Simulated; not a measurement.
## Simulated STM of Pd(110) with every third atom of each close-packed row removed: cost of one run

Plane-wave DFT, PBE, built-in PAW; Tersoff-Hamann images. The cell holds 14 atoms.

The input, input.yaml:

```yaml
crystal:
  lattice:
    - [3.89, 0.0, 0.0]
    - [0.0, 8.2519361364, 0.0]
    - [0.0, 0.0, 22.5012907576]
  atoms:
    - { symbol: Pd, position: [0.0, 1.7e-09, 0.377756107] }
    - { symbol: Pd, position: [0.0, 0.3333333317, 0.377756107] }
    - { symbol: Pd, position: [0.0, 0.6666666667, 0.377756107] }
[... 5 atom lines left out ...]
    - { symbol: Pd, position: [0.0, 0.6666666667, 0.5051180856] }
    - { symbol: Pd, position: [0.5, 0.1666666667, 0.5651878778] }
    - { symbol: Pd, position: [0.5, 0.5043042635, 0.5665663828] }
    - { symbol: Pd, position: [0.5, 0.8290290698, 0.5665663828] }
    - { symbol: Pd, position: [0.0, -0.0029270375, 0.620811333] }
    - { symbol: Pd, position: [0.0, 0.3362603708, 0.620811333] }
kpoints:
  mp_grid: { grid: [4, 2, 1] }
hamiltonian:
  xc: pbe
scf:
  occupations: { method: fermi_dirac, width: 0.05 }
  convergence: { dr2_threshold: 1.0e-09 }
  n_extra_bands: 28
efield:
  axis: 3
  dipole_correction: true
  ramp_position: 0.97
  ramp_width: 0.06
output:
  band_densities: [{ e_range: [-0.5, 0] }, { e_range: [0, 0.5] }]
  write_potential: true
  write_density: true
  volumetric_format: npy
```

Command:

```
dft run input.yaml --threads 4 --pin off --max-ram 6144MiB --backend cpu --events-out ev --progress --plain --runs-dir out
```

The cutoff in use is 420 eV. For reference, a run of the same kind (14 atoms, 45 k-points, 154 bands and 18,267 plane waves; 15 SCF cycles) took 5.2 min and 5.4 GiB on the same hardware.

**Question.** How long does this run take on 4 threads of Arm Neoverse V1, shared host, and how much memory does it need?

A cutoff of 420 eV is a sphere of radius 10.5 Å⁻¹, so a cell of 722 Å³ holds about V·G³/6π² = 14,116 plane waves. At two electrons a band, the 252 electrons need 126 bands, and 28 more are carried. Symmetry cuts the 4×2×1 mesh from 8 to 6 points. The run has 6 k-points, 154 bands and 14,173 plane waves. Taking the work of a cycle as k-points × spins × bands × plane waves, that is 0.1 times the reference, or 32 s at the reference's 15 cycles. The run needed 16 SCF cycles, which makes it about 34 s. One copy of the wavefunctions takes 0.2 GiB at 16 bytes a coefficient, against 1.9 GiB in the reference; grids, projectors and work arrays come on top. Measured: about 30 s, with a peak of 2 GiB. The estimate holds within 25 %.

[Logs are printed without paths, hosts, clocks, repeated set-up lines and the standing remarks that a program may print on its own settings, such as how far it seeks lower states.]

[Hosts, paths, dates, database ids (printed as entryN), source tags and the programs' standing remarks are cut or masked in the printed files.]
